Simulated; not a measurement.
## Magnetoresistance across the layers: Pt(100) / 2 Fe(100) / 7 Pt(100) / 2 Fe(100) / Pt(100)

Aim: conductance with parallel and antiparallel films against the spacer's thickness, first Pt(100) / 2 Fe(100) / 7 Pt(100) / 2 Fe(100) / Pt(100).

Main program and level: unnamed code; plane-wave DFT, PBE, PAW files, collinear spin; ballistic transport by layer matching (Landauer), zero bias; PAW set soft_1.

In doubt: warnings of the run leave room for a lower electronic state, so energies may not be the lowest and differences between runs may mislead.

## (1) The structure

The cell holds 20 atoms: 16 Pt and 4 Fe. Its edges and angles: a = 2.773 Å, b = 2.773 Å, c = 37.500 Å, α = 90.0°, β = 90.0°, γ = 90.0°. It derives from Pt and Fe. Regions: lead, 9 atoms (9 Pt); films, 11 atoms (4 Fe and 7 Pt). The structure is stacked along c, and the current runs across the ab planes.

## (2) Parallel, 7-layer spacer

Two magnetic films with parallel starting moments sit in the lead. A narrow smearing and a dense mesh are used since the coupling energy is a small difference of large numbers. Energies from -0.27 to 0.27 eV in steps of 0.036 eV cover the slope of the Fermi function at 300 K, so the program can form a conductance.

Input file input.yaml:

```yaml
crystal:
  lattice:
    - [2.7731313745, 0.0, 0.0]
    - [0.0, 2.7731313745, 0.0]
    - [0.0, 0.0, 37.4999479708]
  atoms:
    - { symbol: Pt, position: [0.0, 0.0, 0.0261453696] }
    - { symbol: Pt, position: [0.5, 0.5, 0.0784361088] }
    - { symbol: Pt, position: [0.0, 0.0, 0.130726848] }
    - { symbol: Pt, position: [0.5, 0.5, 0.1830175873] }
    - { symbol: Fe, position: [0.0, 0.0, 0.2295814784], spin: 3.0 }
    - { symbol: Fe, position: [0.5, 0.5, 0.2704185216], spin: 3.0 }
    - { symbol: Pt, position: [0.0, 0.0, 0.3169824127] }
    - { symbol: Pt, position: [0.5, 0.5, 0.369273152] }
    - { symbol: Pt, position: [0.0, 0.0, 0.4215638912] }
    - { symbol: Pt, position: [0.5, 0.5, 0.4738546304] }
    - { symbol: Pt, position: [0.0, 0.0, 0.5261453696] }
    - { symbol: Pt, position: [0.5, 0.5, 0.5784361088] }
    - { symbol: Pt, position: [0.0, 0.0, 0.630726848] }
    - { symbol: Fe, position: [0.5, 0.5, 0.6772907392], spin: 3.0 }
    - { symbol: Fe, position: [0.0, 0.0, 0.7181277823], spin: 3.0 }
    - { symbol: Pt, position: [0.5, 0.5, 0.7646916735] }
    - { symbol: Pt, position: [0.0, 0.0, 0.8169824127] }
    - { symbol: Pt, position: [0.5, 0.5, 0.869273152] }
    - { symbol: Pt, position: [0.0, 0.0, 0.9215638912] }
    - { symbol: Pt, position: [0.5, 0.5, 0.9738546304] }
magnetization:
  spin_polarized: true
kpoints:
  mp_grid: { grid: [15, 15, 1] }
hamiltonian:
  xc: pbe
  pseudopotentials: { kind: paw, paw: { folder: soft_1 } }
scf:
  occupations: { method: fermi_dirac, width: 0.05 }
output:
  transmission:
    leads: [[0, 1]]
    kmesh: [22, 22]
    e_range: [-0.27, 0.27]
    de: 0.036
  write_potential: true
  write_density: true
  volumetric_format: npy
```

On the command line:

```bash
> dft run input.yaml --threads 8 --pin off --max-ram 15360MiB --backend cpu --events-out ev --progress --plain --runs-dir out
```

Numbers of over 12 decimals in the logs are rounded to 6 here.

The log of the run:

```text
Engine: dft, x86_64-unknown-linux-gnu
Pseudopotentials: kind: paw
Pseudopotential: Pt, paw, valence charge 18, recommended cutoff 420 eV (normal), soft_1/Pt.paw
Pseudopotential: Fe, paw, valence charge 16, recommended cutoff 420 eV (normal), soft_1/Fe.paw
Functional definition: PBE
  parameter kappa = 0.804
  parameter beta = 0.066725
  exchange = pbe_x(kappa = kappa, mu = beta*pi^2/3)
  correlation = pbe_c(beta = beta)
Crystal: 20 atoms, lattice volume = 288.384 Å³
Basis set: ecut = 420 eV, 5729 PW (Γ)
Bands: 219, of which v1, the nominal top of the filled ones, is band 176 counted from 1 (175 counted from 0)
Symmetry: 16 space group operations
Space group: P4/mmm (ITA 123), of the structure as read, at distance tolerance 6.6e-5 Å
Magnetic group: BNS 123.339 (UNI 999), of the structure as read, at distance tolerance 6.6e-5 Å
k-points: 36 of 225
Non-local potential: Pt, projectors of the file, l = 0: 3, l = 1: 2, l = 2: 2, l = 3: 1
Non-local potential: Fe, projectors of the file, l = 0: 3, l = 1: 2, l = 2: 3, l = 3: 1
PAW form: soft (Blöchl's): semilocal exchange-correlation on the pseudo side does not see the compensation charge
PAW one-centre angular grid: Pt, 590 points (default); XC on 64 Gauss nodes
PAW one-centre angular grid: Fe, 590 points (default); XC on 64 Gauss nodes
Initial density: superposition of atomic densities (chi_scale 0.1, normalization cell)
Starting moments: Σ|m| = 12 μB on 4 of 20 sites
Initial wavefunctions: pseudopotential atomic-orbital guess
Functional: x = pbe(κ = 0.804, μ = 0.219515), c = pbe(β = 0.066725)
SCF iter   1: F=—  HF=-218321.853762 eV  |F-HF|=—  |Δ(HF+E_count)|=         —  Δρ=6.74e-2 (↑5.21e-2 ↓6.74e-2)  dr2=3.04e2  dr2_m=1.51e0  M=9.078 μB ∫|m|=9.493 μB  β_m=0.30  ethr=3.10e-3  ⟨swp⟩=4.9  Hψ=48137  notcnv=0  defer=726
Mixer restart at iter 1: flushing history
preconditioner: auto → Kerker (q_TF=auto, 2.820 Å⁻¹)  [metal: Δε(μ)=0.002 eV  Ē_g=8.485 eV  σ=0.050 eV  W_gap=0.01  n_scr=116 (ndim 8)  ℏωp=30.3 eV  f_vac=0.000  D(μ)=31.05/eV (n_scr^D=380)]
spin=Collinear: Kerker preconditioning applied to the charge; magnetization (m = ρ↑ − ρ↓) channel mixes plain (no charge-response kernel on spin).
SCF iter   2: F=—  HF=-218320.681825 eV  |F-HF|=—  |Δ(HF+E_count)|=    1.17e0  Δρ=4.21e-2 (↑3.30e-2 ↓4.21e-2)  dr2=1.17e2  dr2_m=5.26e-1  M=9.421 μB ∫|m|=9.933 μB  β_m=0.53  ethr=3.10e-3  ⟨swp⟩=3.0  Hψ=26056  notcnv=0  defer=1704
SCF iter   3: F=—  HF=-218318.862595 eV  |F-HF|=—  |Δ(HF+E_count)|=    1.82e0  Δρ=2.55e-2 (↑2.55e-2 ↓1.94e-2)  dr2=1.85e2  dr2_m=1.58e-1  M=10.592 μB ∫|m|=11.191 μB  β_m=0.46  ethr=3.10e-3  ⟨swp⟩=2.1  Hψ=24916  notcnv=0  defer=1737
SCF iter   4: F=—  HF=-218317.916056 eV  |F-HF|=—  |Δ(HF+E_count)|=   9.47e-1  Δρ=1.60e-2 (↑1.60e-2 ↓1.14e-2)  dr2=2.29e1  dr2_m=2.84e-1  M=11.006 μB ∫|m|=11.625 μB  β_m=0.61  ethr=3.10e-3  ⟨swp⟩=1.9  Hψ=18682  notcnv=0  defer=1763
SCF iter   5: F=—  HF=-218317.563797 eV  |F-HF|=—  |Δ(HF+E_count)|=   3.52e-1  Δρ=1.85e-2 (↑1.06e-2 ↓1.85e-2)  dr2=4.14e1  dr2_m=2.51e-1  M=11.865 μB ∫|m|=12.529 μB  β_m=0.73  ethr=3.10e-3  ⟨swp⟩=1.6  Hψ=16341  notcnv=0  defer=1784
SCF iter   6: F=—  HF=-218317.885300 eV  |F-HF|=—  |Δ(HF+E_count)|=   3.22e-1  Δρ=1.42e-2 (↑7.53e-3 ↓1.42e-2)  dr2=7.11e0  dr2_m=1.30e-1  M=12.709 μB ∫|m|=13.298 μB  β_m=0.85  ethr=3.10e-3  ⟨swp⟩=2.0  Hψ=18786  notcnv=0  defer=1827
SCF iter   7: F=—  HF=-218318.234569 eV  |F-HF|=—  |Δ(HF+E_count)|=   3.49e-1  Δρ=1.66e-2 (↑1.66e-2 ↓1.46e-2)  dr2=2.64e1  dr2_m=9.27e-3  M=12.479 μB ∫|m|=13.141 μB  β_m=0.62  ethr=2.02e-3  ⟨swp⟩=2.0  Hψ=19214  notcnv=0  defer=1835  recentre
SCF iter   8: F=—  HF=-218317.803463 eV  |F-HF|=—  |Δ(HF+E_count)|=   4.31e-1  Δρ=3.35e-3 (↑2.94e-3 ↓3.35e-3)  dr2=1.22e0  dr2_m=1.58e-3  M=12.679 μB ∫|m|=13.262 μB  β_m=0.58  ethr=2.02e-3  ⟨swp⟩=2.0  Hψ=18839  notcnv=0  defer=1810
SCF iter   9: F=—  HF=-218317.829017 eV  |F-HF|=—  |Δ(HF+E_count)|=   2.56e-2  Δρ=1.40e-3 (↑1.21e-3 ↓1.40e-3)  dr2=2.97e-1  dr2_m=5.24e-4  M=12.651 μB ∫|m|=13.240 μB  β_m=0.55  ethr=3.46e-4  ⟨swp⟩=2.0  Hψ=16588  notcnv=0  defer=1810
[...]
SCF iter  12: F=—  HF=-218317.835341 eV  |F-HF|=—  |Δ(HF+E_count)|=   2.57e-4  Δρ=1.83e-4 (↑1.83e-4 ↓1.39e-4)  dr2=4.86e-4  dr2_m=2.86e-5  M=12.687 μB ∫|m|=13.247 μB  β_m=0.74  ethr=6.05e-7  ⟨swp⟩=1.0  Hψ=15801  notcnv=0  defer=1810
SCF iter  13: F=—  HF=-218317.835313 eV  |F-HF|=—  |Δ(HF+E_count)|=   2.81e-5  Δρ=1.35e-4 (↑9.32e-5 ↓1.35e-4)  dr2=6.90e-4  dr2_m=5.98e-6  M=12.700 μB ∫|m|=13.256 μB  β_m=0.71  ethr=1.38e-7  ⟨swp⟩=2.1  Hψ=24704  notcnv=0  defer=1810
SCF iter  14: F=—  HF=-218317.835323 eV  |F-HF|=—  |Δ(HF+E_count)|=   1.08e-5  Δρ=3.40e-5 (↑3.24e-5 ↓3.40e-5)  dr2=8.10e-5  dr2_m=1.48e-6  M=12.701 μB ∫|m|=13.255 μB  β_m=0.77  ethr=1.38e-7  ⟨swp⟩=1.8  Hψ=17054  notcnv=0  defer=1810
SCF iter  15: F=—  HF=-218317.835322 eV  |F-HF|=—  |Δ(HF+E_count)|=   1.12e-6  Δρ=4.33e-5 (↑3.47e-5 ↓4.33e-5)  dr2=4.91e-5  dr2_m=2.21e-7  M=12.704 μB ∫|m|=13.256 μB  β_m=0.58  ethr=2.30e-8  ⟨swp⟩=2.0  Hψ=18366  notcnv=0  defer=1810
SCF iter  16: F=—  HF=-218317.835321 eV  |F-HF|=—  |Δ(HF+E_count)|=   1.47e-6  Δρ=1.66e-5 (↑1.23e-5 ↓1.66e-5)  dr2=2.05e-5  dr2_m=1.08e-7  M=12.704 μB ∫|m|=13.257 μB  β_m=0.66  ethr=1.40e-8  ⟨swp⟩=2.0  Hψ=18694  notcnv=0  defer=1810
SCF iter  17: F=—  HF=-218317.835321 eV  |F-HF|=—  |Δ(HF+E_count)|=   6.24e-7  Δρ=7.97e-6 (↑7.27e-6 ↓7.97e-6)  dr2=6.36e-6  dr2_m=1.80e-8  M=12.705 μB ∫|m|=13.257 μB  β_m=0.62  ethr=5.84e-9  ⟨swp⟩=1.0  Hψ=15771  notcnv=0  defer=1810
SCF iter  18: F=—  HF=-218317.835321 eV  |F-HF|=—  |Δ(HF+E_count)|=   1.77e-7  Δρ=7.51e-6 (↑2.69e-6 ↓7.51e-6)  dr2=1.05e-6  dr2_m=2.77e-8  M=12.705 μB ∫|m|=13.257 μB  β_m=0.81  ethr=1.81e-9  ⟨swp⟩=1.1  Hψ=15774  notcnv=0  defer=1810
SCF iter  19: F=—  HF=-218317.835321 eV  |F-HF|=—  |Δ(HF+E_count)|=   7.48e-8  Δρ=3.17e-6 (↑1.82e-6 ↓3.17e-6)  dr2=1.92e-7  dr2_m=2.12e-9  M=12.705 μB ∫|m|=13.257 μB  β_m=0.84  ethr=2.99e-10  ⟨swp⟩=1.7  Hψ=17120  notcnv=0  defer=1810
SCF iter  20: F=—  HF=-218317.835321 eV  |F-HF|=—  |Δ(HF+E_count)|=  2.33e-10  Δρ=5.46e-7 (↑4.57e-7 ↓5.46e-7)  dr2=3.52e-9  dr2_m=1.69e-10  M=12.705 μB ∫|m|=13.257 μB  β_m=0.92  ethr=5.44e-11  ⟨swp⟩=2.0  Hψ=17741  notcnv=0  defer=1810
SCF iter  21: F=-218317.835321 eV  HF=-218317.835321 eV  |F-HF|=2.97e-8  |Δ(HF+E_count)|=   1.46e-9  Δρ=9.34e-7 (↑4.55e-7 ↓9.34e-7)  dr2=3.01e-8  dr2_m=2.71e-10  M=12.705 μB ∫|m|=13.257 μB  ethr=1.00e-12  ⟨swp⟩=8.1  Hψ=63108  notcnv=0
SCF 1 converged in 21 iterations: F = -218317.835321 eV  dr2 = 3.01e-8
  greatest PAW one-centre occupation: 1.001 electrons in one spin orbital (limit 2), on the Fe atom at site 13 (counted from 0), in its partial waves of l = 1
WARN: an SCF from antiferromagnetic starting moments (0.00, 0.00, 0.00, 0.00, -3.00, -3.00, 0.00, 0.00, 0.00, 0.00, 0.00, 0.00, 0.00, 3.00, 3.00, 0.00, 0.00, 0.00, 0.00, 0.00 Bohr magnetons, atom by atom) was not made, by what the run has read of turns of its moments that order reads lower: the deck asks for what bars it, or types moments that do (magnetization.spin_polarized, in the input reference, names some of th [...]
transmission: 1068 of 10608 steps passed
transmission: 2129 of 10608 steps passed
[...]
transmission: 10608 of 10608 steps passed
SCF converged after 21 iterations
Magnetization: 12.7051 μB (182.3526 up, 169.6474 down)
Absolute magnetization: 13.2606 μB (∫|ρ↑−ρ↓|, with the PAW one-centre terms)
Spin contamination: 1.1167 ħ² per cell (⟨S²⟩ above its minimum at these occupations)
Per-site moments (μB) at R_I (Å): [(-0.00537223, 1.143917), (0.014239, 1.143917), (0.057323, 1.143917), (0.307772, 1.083089), (2.801780, 1.026311), (2.802719, 1.026311), (0.310425, 1.083089), (0.063721, 1.143917), (0.019915, 1.143917), (-0.00819507, 1.143917), (0.019915, 1.143917), (0.063721, 1.143917), (0.310425, 1.083089), (2.802719, 1.026311), (2.801780, 1.026311), (0.307772, 1.083089), (0.057323, 1.143917), (0.014239, 1.143917), (-0.00537223, 1.143917), (0.00120046, 1.143917)]
Free energy (F): -218317.835321 eV
Harris-Foulkes:  -218317.835321 eV  (|F-HF|=2.97e-8)
Internal energy: -218317.584224 eV  (E = F + TS)
E sigma→0 (E₀):  -218317.709772 eV
Entropy (-TS):   -0.251098 eV (-12.555 meV/atom)
Fermi energy:    22.566004 eV
--- Per-component energies (eV) ---
  E_band       = -2917.260995
  E_kinetic    = 10874.545801
  E_local      = -32168.445356  (includes V_loc(G=0)·N_el)
  E_nonlocal   = 4426.909499
  E_hartree    = 12625.931488
  E_xc         = -4163.525687
  E_vxc        = -4915.838944  (∫ρ·V_xc dr)
  E_paw        = -157273.538136  (= ΣΔE_a)
  E_vpaw       = -6386.300615  (= ΣTr[D̂ρ^β])
  E_aug_tail   = 0.013792  (compensation charges beyond the density's cutoff)
  E_ewald      = -52639.475625
  E_smearing   = -0.251098  (= −TS)
  E_closure    = -0.000000  (closes the sum)
  Σ components = -218317.835321   (vs F -218317.835321, Δ=0.00e0)
--- Band table (eV; the first three rows and the last of 72) ---
  k-point 0 ↑: bands = [... 172 lower, 21.5078, 21.5078, 21.5718, 21.5718, 21.7263, 21.7289, 21.9581, 22.0117, ... 39 higher]
  k-point 1 ↑: bands = [... 172 lower, 21.5445, 21.5765, 21.6103, 21.7009, 21.7482, 21.7677, 21.8300, 21.8426, ... 39 higher]
  k-point 2 ↑: bands = [... 172 lower, 21.3285, 21.4069, 21.4183, 21.4219, 21.4495, 21.6429, 21.7348, 21.7833, ... 39 higher]
  k-point 35 ↓: bands = [... 172 lower, 23.9066, 24.1906, 24.1925, 24.2089, 24.2213, 24.2889, 24.4022, 24.4905, ... 39 higher]
--- Transmission ---
  basis      : 69 plane waves across, 68 finite elements along
  points     : 78, standing for a mesh of 22 x 22
  filling    : by the input's occupations and mesh, since the crystals that have channels conduct as metals do. If one of these is a semiconductor, that mesh has misplaced its level
  energies   : 16 from -0.270000 to 0.270000 eV about the Fermi level, 0.036000 eV apart; the leads are filled to 0.000000 eV, and channels, transmission and decay are at 0.018000 eV
  crystal 0  : Pt1, at the sites [0, 1], period 1.9609 Å, over 17.65 Å; its Hamiltonian steps by up to 9.4 meV
    offset         : up to 0.0000 Å between an atom of the period and one for which it stands
    filled         : 19.3 meV over the level at which it is neutral
    channels       : 1.969008e0 up, 1.969008e0 down
    conductance    : 2.0538e15 S/m² at 300 K; may be off by some 0.0 % by where its bands' edges are placed, 7.6 % from the k-mesh, 3.9 % from the distance to neutral
    slowest decay  : 0.0267 /Å at (0.4545, 0.4091)
  junction   : crystal 0 to crystal 0, -0.70 to 34.84 Å
    transmission   : 7.073063e-1 up, 3.509158e-1 down
    conductance    : 5.1781e14 S/m² at 300 K (5.7958e14 on every other point, 5.1651e14 on every other energy)
    error estimate : 0.3 % from the energy spacing and 0.8 % from band edges of the leads and from resonances (wavevectors taken as independent; lower de), 9.6 % from the k-mesh, 11.5 % from the steps of its leads' Hamiltonians or their offsets (lay more layers), 0.6 % from the distance to neutral
    resistance     : 1.3875e-3 Ω µm² beyond half of each lead's own
```

The job ended after 5.1 min (8 threads of Intel Xeon at 2.70GHz, shared host; peak memory 4.5 GiB).

Reading the cycles: dr2 is the Hartree energy of the density residual (eV), the measure of convergence; HF is the Harris–Foulkes estimate of the energy, which meets the free energy F at convergence.

Numbers from this step:

* free energy: -218317.8353 eV
* energy at zero smearing: -218317.7098 eV
* Fermi energy: 22.57 eV
* magnetization: 12.71 μB
* absolute magnetization: 13.26 μB
* cell area: 7.690 Å²
* step of the lead's potential: 9.4 meV
* ballistic conductance of the lead: 2.05e15 S/m²
* estimated errors of the lead's conductance: 0, 7.6, 3.9 % (band edges, k-mesh, distance from neutral)
* lead conductance per cell: 2.038 G₀
* conductance of the junction: 5.18e14 S/m²
* junction conductance per cell: 0.5139 G₀
* estimated errors of the junction's conductance: 0.3, 0.8, 9.6, 11.5, 0.6 % (energy step, band edges, k-mesh, leads' steps, distance from neutral)
* area resistance that the stack adds (contact term taken off, spin by spin): 1.387 fΩ m²

Per spin. The transmission, zone mean by energy, zero at the Fermi level:

```tsv
energy (eV)	T up	T down
-0.270	1.01	0.354
-0.234	0.898	0.341
-0.198	0.802	0.363
-0.162	0.784	0.371
-0.126	0.722	0.414
-0.090	0.721	0.373
-0.054	0.638	0.317
-0.018	0.650	0.349
0.018	0.707	0.351
0.054	0.638	0.412
0.090	0.648	0.405
0.126	0.628	0.412
0.162	0.671	0.362
0.198	0.658	0.353
0.234	0.715	0.363
0.270	0.724	0.369
```

Per spin. Table of open channels, zone mean by energy, zero at the Fermi level:

```tsv
energy (eV)	lead up	lead down
-0.270	2.41	2.46
-0.234	2.40	2.40
-0.198	2.47	2.47
-0.162	2.49	2.49
-0.126	2.33	2.36
-0.090	2.28	2.27
-0.054	2.31	2.32
-0.018	2.17	2.11
0.018	1.97	1.97
0.054	1.79	1.79
0.090	1.68	1.68
0.126	1.54	1.57
0.162	1.46	1.46
0.198	1.31	1.32
0.234	1.26	1.23
0.270	1.23	1.26
```

Transmission over k1 and k2. At -0.0180 eV from the Fermi level (the log's summary may quote the solved energy on the other side of it), spin up.

Values, 12 rows by 16 columns, each cell a mean:
```
0.91 0.52 0.46 0.54 0.26 0.01 0.00 0.16 0.18 0.10 0.00 0.05 0.34 0.55 0.48 0.50
0.31 0.45 0.84 0.94 0.89 0.88 0.86 0.83 1.01 0.85 0.85 0.89 0.91 0.96 0.63 0.59
0.38 0.34 0.83 1.00 1.00 0.97 0.96 0.75 0.94 0.82 0.97 0.97 1.00 1.00 0.57 0.52
0.21 0.03 0.79 0.97 0.97 0.98 0.97 0.44 0.76 0.64 0.97 0.98 0.97 0.97 0.52 0.05
0.08 0.03 0.78 0.94 0.91 0.90 0.94 0.84 0.80 0.87 0.95 0.89 0.92 0.94 0.53 0.01
0.00 0.23 0.84 1.07 0.71 0.62 0.85 0.70 0.83 0.71 0.87 0.56 0.79 1.10 0.69 0.12
0.00 0.15 0.78 0.90 0.66 0.56 0.91 0.61 0.77 0.71 0.88 0.49 0.76 0.91 0.61 0.07
0.12 0.00 0.77 0.96 0.97 0.98 0.97 0.70 0.84 0.79 0.97 0.98 0.97 0.95 0.52 0.00
0.40 0.17 0.80 0.99 0.99 0.97 0.96 0.51 0.78 0.67 0.97 0.98 0.99 0.98 0.54 0.26
0.33 0.45 0.86 1.03 0.99 0.97 0.95 0.88 1.11 0.91 0.94 0.98 1.00 1.04 0.60 0.67
0.28 0.54 0.56 0.49 0.41 0.35 0.34 0.51 0.56 0.45 0.34 0.36 0.43 0.51 0.62 0.43
1.82 0.67 0.35 0.48 0.47 0.09 0.09 0.00 0.00 0.00 0.12 0.20 0.45 0.49 0.23 1.07
```
Columns: k1 (b1) from -0.5 to 0.455; rows upwards: k2 (b2) from -0.5 to 0.455.

Open channels over k1 and k2. At -0.0180 eV from the Fermi level (the log's summary may quote the solved energy on the other side of it), spin up.

Ten even steps from '_' (0.00) to '@' (4.00):
```
++::__####@@@@@@@@++@@@@@@++@@@@@@@@####__::
____++::####++______++@@++______++####::++__
++##::++++++++::::::######::::::++++++++::##
@@####++++++++++::::######::::++++++++++####
@@@@##++++++++++++::######::++++++++++++##@@
@@@@++++++++++++++++++##++++++++++++++++++@@
@@@@__::++++++++++++++++++++++++++++++::__@@
@@@@__::::++++++++++++++++++++++++++::::__@@
++++__::::::++++++++++++++++++++++::::::__++
++@@++######++++++++++##++++++++++######++@@
++@@@@########++++++##@@##++++++########@@@@
++@@++######++++++++++##++++++++++######++@@
++++__::::::++++++++++++++++++++++::::::__++
@@@@__::::++++++++++++++++++++++++++::::__@@
@@@@__::++++++++++++++++++++++++++++++::__@@
@@@@++++++++++++++++++##++++++++++++++++++@@
@@@@##++++++++++++::######::++++++++++++##@@
@@####++++++++++::::######::::++++++++++####
++##::++++++++::::::######::::::++++++++::##
____++::####++______++@@++______++####::++__
++::__####@@@@@@@@++@@@@@@++@@@@@@@@####__::
@@++__++@@@@@@@@@@++++++++++@@@@@@@@@@++__++
```
Columns: k1 (b1) from -0.5 to 0.455; rows upwards: k2 (b2) from -0.5 to 0.455.

The lead's potential steps by 9.4 meV from period to period, small in itself. The program estimates the junction's conductance to 9.6 % from the k-mesh, 0.6 % from the leads' distance from neutral and 12 % from their steps.

By hand: 1/G − 1/G_lead = 1/0.5178 − 1/2.054 = 1.44 fΩ m² with G in 10¹⁵ S/m²; the program, which takes the two spins apart, gives 1.39.

(Part 1 of 3 ends here.)

[Logs are printed without paths, hosts, clocks, repeated set-up lines and the standing remarks that a program may print on its own settings, such as how far it seeks lower states.]

[Hosts, paths, dates, database ids (printed as entryN), source tags and the programs' standing remarks are cut or masked in the printed files.]
